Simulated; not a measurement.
# CCH3 on Al(110), ontop start, 2x2 cell: work function, bands and core levels

Wanted: core-level shifts and unfolded surface bands for CCH3 on Al(110), ontop start, 2x2 cell.

Method: DFT, PBE, plane-wave PAW, default files, scalar-relativistic.

**1. Set-up**

The cell holds 5 atoms: 5 Al. Cell: a = 4.040 Å, b = 2.857 Å, c = 20.713 Å, α = 90.0°, β = 90.0°, γ = 90.0°. It derives from Al. Vacuum lies along c.

**2. The clean face**

The clean face is the reference for what the added atoms change.

File input.yaml:

```yaml
crystal:
  lattice:
    - [4.04, 0.0, 0.0]
    - [0.0, 2.856711396, 0.0]
    - [0.0, 0.0, 20.713422792]
  atoms:
    - { symbol: Al, position: [0.0, 0.0, 0.637915951] }
    - { symbol: Al, position: [0.5, 0.5, 0.568957975] }
    - { symbol: Al, position: [0.0, 0.0, 0.5] }
    - { symbol: Al, position: [0.5, 0.5, 0.431042025] }
    - { symbol: Al, position: [0.0, 0.0, 0.362084049] }
kpoints:
  mp_grid: { grid: [10, 14, 1] }
scf:
  occupations: { method: fermi_dirac, width: 0.05 }
  n_extra_bands: 12
hamiltonian:
  xc: pbe
  pseudopotentials: { kind: paw }
output:
  forces: true
  write_potential: true
  volumetric_format: []
  dos:
    projected: true
    de: 0.05
    e_range: [-30, 12]
    method: { smearing: { sigma: 0.1, scheme: gaussian } }
efield:
  axis: 3
  dipole_correction: true
relax:
  f_tol: 0.03
  max_steps: 50
  constraints: [{ sites: [2, 3, 4] }]
```

The run is started by

```bash
$ dft run input.yaml --threads 4 --pin off --max-ram 12288MiB --backend cpu --events-out ev --progress --plain --runs-dir out
```

Numbers of over 12 decimals in the logs are rounded to 6 here.

Log:

```text
scf.n_extra_bands = 12 over 8 filled bands (N_el = 15.0): the run solves 20 bands
Engine: dft, x86_64-unknown-linux-gnu
Pseudopotentials: kind: paw
Pseudopotential: Al, paw, valence charge 3, recommended cutoff 420 eV (normal), Al.paw
Functional definition: PBE
  parameter kappa = 0.804
  parameter beta = 0.066725
  exchange = pbe_x(kappa = kappa, mu = beta*pi^2/3)
  correlation = pbe_c(beta = beta)
Crystal: 5 atoms, lattice volume = 239.056 Å³
Basis set: ecut = 420 eV, 4701 PW (Γ), exchange–correlation on 60×40×288 points (8 copies of the dense FFT grid, shifted against one another)
Bands: 20, of which v1, the nominal top of the filled ones, is band 8 counted from 1 (7 counted from 0)
Symmetry: 4 space group operations
k-points: 48 of 140
Non-local potential: Al, projectors of the file, l = 0: 2, l = 1: 2, l = 2: 1
PAW form: soft (Blöchl's): semilocal exchange-correlation on the pseudo side does not see the compensation charge
PAW one-centre angular grid: Al, 110 points (default); XC on 64 Gauss nodes
Initial density: superposition of atomic densities (neutral atoms: chi_scale 0, normalization atom), corrected by the library's trained network
Initial wavefunctions: pseudopotential atomic-orbital guess
Functional: x = pbe(κ = 0.804, μ = 0.219515), c = pbe(β = 0.066725)
SCF iter   1: F=—  HF=-2686.119539 eV  |F-HF|=—  |Δ(HF+E_count)|=         —  Δρ=1.16e-3  dr2=7.16e-3  ethr=1.77e-3  p=0.000 e·Å  D=2.99e-14 V/Å  ΔV_dip=-0.00 eV  dr2_dipole=3.52e-9  V_vac-E_F(+/−)=3.93/3.93 eV  ⟨swp⟩=8.6  Hψ=6964  notcnv=0  defer=47
efield: sawtooth ramp at fractional position 0.9500 (placed from the atoms, in the widest stretch of the axis that holds none; the zero of the levels goes with the place), width 0.1000; the density the first Hamiltonian is built on has a dipole p = 0.000 e·Å; the dipole correction subtracts the counter field D = 2.99e-14 V/Å, which shifts the + side's vacuum level by -0.00 eV against the − side's; the planar-averaged density in the ramp window peaks in size at 6.9e-5 e/Å³
preconditioner: auto → LDOS  [metal: Δε(μ)=0.082 eV  Ē_g=8.169 eV  σ=0.050 eV  W_gap=0.37  n_scr=20 (ndim 8)  ℏωp=9.3 eV  f_vac=0.499  D(μ)=1.21/eV (n_scr^D=6)  β→1.0]
SCF iter   2: F=—  HF=-2686.120031 eV  |F-HF|=—  |Δ(HF+E_count)|=   4.92e-4  Δρ=3.15e-4  dr2=1.13e-3  ethr=4.77e-5  p=0.000 e·Å  D=2.53e-6 V/Å  ΔV_dip=-0.00 eV  dr2_dipole=2.11e-8  V_vac-E_F(+/−)=3.91/3.91 eV  ⟨swp⟩=3.1  Hψ=2027  notcnv=0  defer=195
SCF iter   3: F=—  HF=-2686.120002 eV  |F-HF|=—  |Δ(HF+E_count)|=   2.91e-5  Δρ=1.07e-4  dr2=3.22e-4  ethr=7.50e-6  p=0.000 e·Å  D=3.58e-6 V/Å  ΔV_dip=-0.00 eV  dr2_dipole=6.91e-9  V_vac-E_F(+/−)=3.94/3.94 eV  ⟨swp⟩=1.9  Hψ=959  notcnv=0  defer=195
iter 4 did not close the SCF: its close was put off for the readings that it lacked (scf_convergence_deferred on its scf_iter line)
SCF iter   4: F=-2686.119968 eV  HF=-2686.119979 eV  |F-HF|=1.07e-5  |Δ(HF+E_count)|=   2.34e-5  Δρ=4.16e-5  dr2=1.68e-5  ethr=2.15e-6  p=0.000 e·Å  D=1.83e-7 V/Å  ΔV_dip=-0.00 eV  dr2_dipole=4.36e-10  V_vac-E_F(+/−)=3.93/3.93 eV  ⟨swp⟩=1.5  Hψ=871  notcnv=0  defer=195
iter 5 did not close the SCF: its close was put off for the readings that it lacked (scf_convergence_deferred on its scf_iter line)
SCF iter   5: F=-2686.119977 eV  HF=-2686.119977 eV  |F-HF|=2.89e-7  |Δ(HF+E_count)|=   1.55e-6  Δρ=1.11e-5  dr2=8.88e-7  ethr=1.12e-7  p=-0.000 e·Å  D=-7.28e-8 V/Å  ΔV_dip=0.00 eV  dr2_dipole=8.91e-13  V_vac-E_F(+/−)=3.93/3.93 eV  ⟨swp⟩=2.0  Hψ=983  notcnv=0  defer=195
SCF iter   6: F=-2686.119977 eV  HF=-2686.119977 eV  |F-HF|=8.59e-9  |Δ(HF+E_count)|=   1.55e-7  Δρ=1.70e-6  dr2=2.52e-8  ethr=5.92e-9  p=0.000 e·Å  D=1.47e-8 V/Å  ΔV_dip=-0.00 eV  dr2_dipole=2.36e-11  V_vac-E_F(+/−)=3.93/3.93 eV  ⟨swp⟩=13.7  Hψ=6765  notcnv=0
SCF 1 converged in 6 iterations: F = -2686.119977 eV  dr2 = 2.52e-8
  greatest PAW one-centre occupation: 0.486 electrons in one spin orbital (limit 2), on the Al atom at site 0 (counted from 0), in its partial waves of l = 0
relax step   1: F+E_penalty+E_count = -2686.11997722 eV  Δ(F+E_penalty+E_count) = +0.000e0 eV  max|allowed force component| = 2.312e-1 eV/Å  Δτ_max = 0.0000 Å  (6 SCF iters, dr2 threshold 2.25e-5 eV, accepted)
Initial density: handed on by an earlier stage of this run
Initial wavefunctions: those handed on with the density
iter 1 solved again at ethr=8.52e-5 eV; its pass at ethr=3.10e-3 eV (dr2=1.28e-2 eV) is discarded
SCF iter   1: F=—  HF=-2686.130650 eV  |F-HF|=—  |Δ(HF+E_count)|=         —  Δρ=1.25e-3  dr2=1.80e-2  ethr=8.52e-5  p=0.000 e·Å  D=6.49e-9 V/Å  ΔV_dip=-0.00 eV  dr2_dipole=3.64e-4  V_vac-E_F(+/−)=3.95/3.95 eV  ⟨swp⟩=2.2  Hψ=4997  notcnv=0  defer=211
efield: sawtooth ramp at fractional position 0.9500 (handed on by an earlier solve), width 0.1000; the density the first Hamiltonian is built on has a dipole p = 0.000 e·Å; the dipole correction subtracts the counter field D = 6.49e-9 V/Å, which shifts the + side's vacuum level by -0.00 eV against the − side's; the planar-averaged density in the ramp window peaks in size at 1.9e-6 e/Å³
eigensolver tolerance schedule calibrated: the retry pair's looser diagonalisation under-reported the residual by θ = 0.29 (0.19/decade); ethr = c·dr2/N_el runs at the constant in force after the calibration composes with the one it found (an armed cap, an earlier calibration), c = 2.9e-2
preconditioner: auto → LDOS  [metal: Δε(μ)=0.035 eV  Ē_g=8.217 eV  σ=0.050 eV  W_gap=0.17  n_scr=20 (ndim 8)  ℏωp=9.3 eV  f_vac=0.505  D(μ)=1.21/eV (n_scr^D=6)  β→1.0]
SCF iter   2: F=—  HF=-2686.129950 eV  |F-HF|=—  |Δ(HF+E_count)|=   7.00e-4  Δρ=9.30e-4  dr2=1.38e-2  ethr=3.48e-5  p=0.004 e·Å  D=3.35e-3 V/Å  ΔV_dip=-0.07 eV  dr2_dipole=3.40e-5  V_vac-E_F(+/−)=3.86/3.93 eV  ⟨swp⟩=2.1  Hψ=1500  notcnv=0  defer=211
SCF iter   3: F=—  HF=-2686.127579 eV  |F-HF|=—  |Δ(HF+E_count)|=   2.37e-3  Δρ=1.44e-4  dr2=3.76e-4  ethr=2.67e-5  p=-0.002 e·Å  D=-1.15e-3 V/Å  ΔV_dip=0.02 eV  dr2_dipole=1.05e-4  V_vac-E_F(+/−)=3.96/3.94 eV  ⟨swp⟩=2.4  Hψ=1300  notcnv=0  defer=211
SCF iter   4: F=—  HF=-2686.127764 eV  |F-HF|=—  |Δ(HF+E_count)|=   1.85e-4  Δρ=4.88e-5  dr2=3.88e-5  ethr=7.25e-7  p=-0.001 e·Å  D=-4.56e-4 V/Å  ΔV_dip=0.01 eV  dr2_dipole=1.78e-5  V_vac-E_F(+/−)=3.95/3.94 eV  ⟨swp⟩=2.4  Hψ=1279  notcnv=0  defer=211
SCF iter   5: F=-2686.127766 eV  HF=-2686.127766 eV  |F-HF|=2.83e-7  |Δ(HF+E_count)|=   1.84e-6  Δρ=9.88e-6  dr2=4.35e-7  ethr=6.45e-9  p=-0.001 e·Å  D=-7.66e-4 V/Å  ΔV_dip=0.02 eV  dr2_dipole=2.10e-10  V_vac-E_F(+/−)=3.96/3.94 eV  ⟨swp⟩=14.7  Hψ=7005  notcnv=0
SCF 2 converged in 5 iterations: F = -2686.127766 eV  dr2 = 4.35e-7
  greatest PAW one-centre occupation: 0.486 electrons in one spin orbital (limit 2), on the Al atom at site 4 (counted from 0), in its partial waves of l = 0
relax step   2: F+E_penalty+E_count = -2686.12776637 eV  Δ(F+E_penalty+E_count) = -7.789e-3 eV  max|allowed force component| = 7.217e-2 eV/Å  Δτ_max = 0.1059 Å  (5 SCF iters, dr2 threshold 3.34e-6 eV, accepted)
SCF iter   1: F=—  HF=-2686.129498 eV  |F-HF|=—  |Δ(HF+E_count)|=         —  Δρ=3.89e-4  dr2=1.83e-3  ethr=1.05e-4  p=-0.001 e·Å  D=-7.66e-4 V/Å  ΔV_dip=0.02 eV  dr2_dipole=4.94e-5  V_vac-E_F(+/−)=3.95/3.94 eV  ⟨swp⟩=2.9  Hψ=2610  notcnv=0  defer=206
efield: sawtooth ramp at fractional position 0.9500 (handed on by an earlier solve), width 0.1000; the density the first Hamiltonian is built on has a dipole p = -0.001 e·Å; the dipole correction subtracts the counter field D = -7.66e-4 V/Å, which shifts the + side's vacuum level by +0.02 eV against the − side's; the planar-averaged density in the ramp window peaks in size at 1.8e-6 e/Å³
preconditioner: auto → LDOS  [metal: Δε(μ)=0.084 eV  Ē_g=8.183 eV  σ=0.050 eV  W_gap=0.40  n_scr=20 (ndim 8)  ℏωp=9.3 eV  f_vac=0.502  D(μ)=1.20/eV (n_scr^D=6)  β→1.0]
SCF iter   2: F=—  HF=-2686.129416 eV  |F-HF|=—  |Δ(HF+E_count)|=   8.14e-5  Δρ=2.93e-4  dr2=1.80e-3  ethr=1.22e-5  p=-0.002 e·Å  D=-1.87e-3 V/Å  ΔV_dip=0.04 eV  dr2_dipole=4.84e-5  V_vac-E_F(+/−)=3.98/3.94 eV  ⟨swp⟩=2.5  Hψ=1768  notcnv=0  defer=206
SCF iter   3: F=—  HF=-2686.129140 eV  |F-HF|=—  |Δ(HF+E_count)|=   2.76e-4  Δρ=4.24e-5  dr2=3.10e-5  ethr=1.20e-5  p=-0.001 e·Å  D=-5.50e-4 V/Å  ΔV_dip=0.01 eV  dr2_dipole=7.82e-6  V_vac-E_F(+/−)=3.95/3.94 eV  ⟨swp⟩=1.9  Hψ=909  notcnv=0  defer=206
SCF iter   4: F=—  HF=-2686.129349 eV  |F-HF|=—  |Δ(HF+E_count)|=   2.09e-4  Δρ=2.29e-5  dr2=9.90e-6  ethr=2.07e-7  p=-0.001 e·Å  D=-6.30e-4 V/Å  ΔV_dip=0.01 eV  dr2_dipole=1.38e-6  V_vac-E_F(+/−)=3.95/3.94 eV  ⟨swp⟩=2.3  Hψ=1063  notcnv=0  defer=206
SCF iter   5: F=—  HF=-2686.129348 eV  |F-HF|=—  |Δ(HF+E_count)|=   1.23e-6  Δρ=6.53e-6  dr2=4.98e-7  ethr=6.60e-8  p=-0.001 e·Å  D=-6.02e-4 V/Å  ΔV_dip=0.01 eV  dr2_dipole=1.82e-8  V_vac-E_F(+/−)=3.95/3.94 eV  ⟨swp⟩=1.5  Hψ=862  notcnv=0  defer=206
SCF iter   6: F=-2686.129348 eV  HF=-2686.129348 eV  |F-HF|=1.70e-8  |Δ(HF+E_count)|=   7.66e-8  Δρ=1.76e-6  dr2=2.95e-8  ethr=6.67e-10  p=-0.001 e·Å  D=-5.95e-4 V/Å  ΔV_dip=0.01 eV  dr2_dipole=1.41e-9  V_vac-E_F(+/−)=3.95/3.94 eV  ⟨swp⟩=14.2  Hψ=6281  notcnv=0
SCF 3 converged in 6 iterations: F = -2686.129348 eV  dr2 = 2.95e-8
relax step   3: F+E_penalty+E_count = -2686.12934829 eV  Δ(F+E_penalty+E_count) = -1.582e-3 eV  max|allowed force component| = 9.191e-3 eV/Å  Δτ_max = 0.0261 Å  (6 SCF iters, accepted)
NSCF: frozen V_eff on 48 k-points
the search or the solves at the SCF's close seem to have found levels that the self-consistency loop had missed (the run counts 1). By its estimate they hold under 1e-12 electrons; where the run keeps them, the occupations were computed again with them
WARN: The output density's exchange-correlation potential varies sharply where the density is thin. Do not read a vacuum level from v_tot or v_xc, or from such a field of the output density. On a cell that repeats whose density bears no net charge and no dipole along the vacuum's axis use v_es (v_loc + v_h of the components); under efield.dipole_correction with no amplitude use v_es + v_field, which holds any externa [...]
SCF converged after 6 iterations
Free energy (F): -2686.129348 eV
Harris-Foulkes:  -2686.129348 eV  (|F-HF|=1.70e-8)
Internal energy: -2686.118474 eV  (E = F + TS)
E sigma→0 (E₀):  -2686.123911 eV
Entropy (-TS):   -0.010874 eV (-2.175 meV/atom)
Fermi energy:    0.254138 eV
Dipole field:    D = -0.000641 V/Å  (p = -0.000847 e·Å, saw-weighted, corrected)
Work function:   Φ+ = 3.9512 eV   Φ− = 3.9379 eV
Levels:          The Fermi level and band energies are counted from a zero that moves with the ramp; work functions are not
--- Per-component energies (eV) ---
  E_band       = -58.500524
  E_kinetic    = 107.408944
  E_local      = -2547.551005  (includes V_loc(G=0)·N_el)
  E_nonlocal   = 52.624563
  E_hartree    = 1243.384495
  E_xc         = -194.795620
  E_vxc        = -139.536821  (∫ρ·V_xc dr)
  E_paw        = -2336.535294  (= ΣΔE_a)
  E_vpaw       = -18.210691  (= ΣTr[D̂ρ^β])
  E_aug_tail   = -0.000011  (compensation charges beyond the density's cutoff)
  E_efield     = 0.000000  (sawtooth field / dipole correction)
  E_vefield    = -0.000167  (∫n·V_field dr)
  E_ewald      = 989.345453
  E_smearing   = -0.010874  (= −TS)
  E_closure    = -0.000000  (closes the sum)
  Σ components = -2686.129348   (vs F -2686.129348, Δ=0.00e0)
--- Forces (eV/Å), atoms counted from 1 ---
  atom   1  Al     0.00000000     0.00000000    -0.00053790
  atom   2  Al     0.00000000     0.00000000     0.00919120
  atom   3  Al     0.00000000     0.00000000    -0.15477723
  atom   4  Al     0.00000000     0.00000000    -0.07206202
  atom   5  Al     0.00000000     0.00000000     0.21816853
  max |Σ_I F_I| component: 1.74e-5 eV/Å
--- Band table (eV; the first three rows and the last of 48) ---
  k-point 0: bands = [... 4 lower, -2.2390, -0.8325, -0.6061, -0.5440, 0.9600, 1.9611, 2.2686, 3.5593, ... 8 higher]
  k-point 1: bands = [... 4 lower, -2.1544, -0.7464, -0.5216, -0.4605, 1.0451, 2.0457, 2.3444, 3.6160, ... 8 higher]
  k-point 2: bands = [... 4 lower, -1.9010, -0.5003, -0.2680, -0.2159, 1.2936, 2.2995, 2.4112, 2.5290, ... 8 higher]
  k-point 47: bands = [... 4 lower, -2.4293, -2.4273, -2.2389, -1.1171, -0.5273, 0.5844, 0.9245, 1.0878, ... 8 higher]
--- Relaxed structure (3 steps of the walk, 3 accepted, 0 SCFs on fresh bases) ---
  F+E_penalty+E_count = -2686.12934829 eV   max|allowed force component| = 9.191e-3 eV/Å
  atoms:
    - { symbol: Al, position: [0.0, 0.0, 0.634066] }
    - { symbol: Al, position: [0.5, 0.5, 0.568595] }
    - { symbol: Al, position: [0.0, 0.0, 0.5] }
    - { symbol: Al, position: [0.5, 0.5, 0.431042] }
    - { symbol: Al, position: [0.0, 0.0, 0.362084049] }
```

Run time: 6.1 s. Hardware: 4 threads of Intel Xeon 6975P-C (Granite Rapids), shared host; peak memory 0.65 GiB.

Step by step:

```
step  energy less that of the first step (eV)  largest force component (eV/Å)
   1                                   0.0000                          0.2312
   2                                  -0.0078                          0.0722
   3                                  -0.0094                          0.0092
```

The run keeps the 4 symmetry operations that it works with, so distortions that break them were not tested.

The atoms that moved most (Å):

```
atom     dx     dy      dz  length
 Al1  0.000  0.000  -0.080   0.080
 Al2  0.000  0.000  -0.008   0.008
```

This step gave:

| Quantity | Value |
| --- | --- |
| free energy | -2686.1293 eV |
| energy at zero smearing | -2686.1239 eV |
| smearing term TS | 0.01087 eV |
| Fermi energy | 0.2541 eV |
| symmetry operations | 4 |
| zero of energy | Fermi level |
| share of occupied states in no projected shell | 0.0158 of the occupied states in the window |
| DOS at the Fermi level | 1.192 states/eV/cell |
| work function, upper face | 3.951 eV |
| work function, lower face | 3.938 eV |

This run's widths, added to any smearing of the DOS itself: Gaussian 0.6 eV, Lorentzian 0.05 eV. The intensity by binding energy, zero at the Fermi level; values in % of the maximum within 13 eV:

```
binding energy (eV)  21.2 eV  150 eV  1486.7 eV  5414.7 eV
               -1.0    0.659   0.667      0.656      0.651
               -0.5     3.09    3.00       3.10       3.11
                0.0     38.9    37.6       39.0       39.2
                0.5     90.2    94.1       89.4       88.0
                1.0     87.3    89.6       86.8       85.9
                1.5     82.7    90.3       81.2       78.7
                2.0     82.7    96.5       80.1       75.7
                2.5     81.3    91.6       79.4       76.1
                3.0     96.8    99.4       96.2       95.1
                3.5     88.1    83.3       88.8       90.0
                4.0     75.3    68.6       76.3       78.0
                4.5     89.2    78.6       90.8       93.7
                5.0     88.8    78.1       90.4       93.3
                5.5     81.4    71.9       82.9       85.5
                6.0     81.3    73.0       82.5       84.6
                6.5     57.0    52.4       57.6       58.8
                7.0     52.2    48.6       52.8       53.6
                7.5     55.7    50.9       56.5       57.7
                8.0     54.4    48.2       55.4       57.0
                8.5     55.7    47.9       56.9       59.0
                9.0     41.0    34.9       42.0       43.6
                9.5     30.7    25.4       31.5       32.9
               10.0     34.8    26.3       36.2       38.6
               10.5     29.6    20.0       31.2       33.9
               11.0     5.54    3.62       5.85       6.39
               11.5        -   0.387      0.527      0.561
               12.0        -   0.217      0.273      0.286
```

The planar mean, electrostatic potential oscillates, so the rows of the table below give means over windows of 1 Å about each position, cut where the curve ends. Its maxima inside the range that stand out by 2 % of the span (Å: eV): 8.9: -4.24, 10.4: -4.28, 11.8: -4.38. Its minima: 8.2: -5.26, 9.6: -5.28, 11.1: -5.35, 12.5: -5.78.

From the Fermi level. Table of planar mean, electrostatic potential by z; means over each step:

```
z (Å)  planar mean, electrostatic potential (eV)
    0                                       3.94
    1                                       3.94
    2                                       3.94
    3                                       3.94
    4                                       3.93
    5                                       3.84
    6                                       2.87
    7                                      -1.98
    8                                      -4.72
    9                                      -4.54
   10                                      -4.75
   11                                      -4.95
   12                                      -4.91
   13                                      -4.35
   14                                     0.0446
   15                                       3.50
   16                                       3.91
   17                                       3.95
   18                                       3.95
   19                                       3.95
   20                                       3.95
```

Recipe: projected DOS times atomic cross section and asymmetry factor (linear light, 0° from the polarisation), occupied states only, Fermi edge at 77 K, a Lorentzian width of 0.05 eV growing by 0 eV per eV of binding energy, and a resolution of 0.6 eV. Each atom is damped by exp[−depth/(λ cos θ)], θ = 0° from the normal, λ from the universal curve. Curves are cut 10 eV under the photon energy, above any shell that the free atom's threshold puts out of reach, or at the lower edge of the window: 11.2 eV at 21.2 eV, 12.4 eV at 150 eV, 12.4 eV at 1486.7 eV and 12.4 eV at 5414.7 eV. Matrix elements of the solid and inelastic losses aren't modelled, nor non-dipole terms, which matter above 3 keV.

Share of each shell in the spectrum's area (%), by photon energy:

```
shell  21.2 eV  150 eV  1486.7 eV  5414.7 eV
Al 3s     81.9    47.7       87.5       97.0
Al 3p     18.1    52.3       12.5        3.0
```

Cross sections used, in Mb an electron:

```
shell  21.2 eV  150 eV  1486.7 eV  5414.7 eV
Al 3s     0.15   0.028     3.5e-4     1.3e-5
Al 3p    0.070   0.018     4.0e-5     4.4e-7
```

The DOS is smeared over a finite mesh, so a small value at the Fermi level depends on both. At the Fermi level the DOS is 1.19 states/eV a cell, and on the broadened curves Al 3p holds 66 % of the total there.

[end of part 1 of 6]

[Logs are printed without paths, hosts, clocks, repeated set-up lines and the standing remarks that a program may print on its own settings, such as how far it seeks lower states.]

[Hosts, paths, dates, database ids (printed as entryN), source tags and the programs' standing remarks are cut or masked in the printed files.]

[Maps of the electrostatic potential energy from the program leave out the sawtooth potential of an applied field or a dipole correction, so their vacuum need not be flat; work functions include it.]
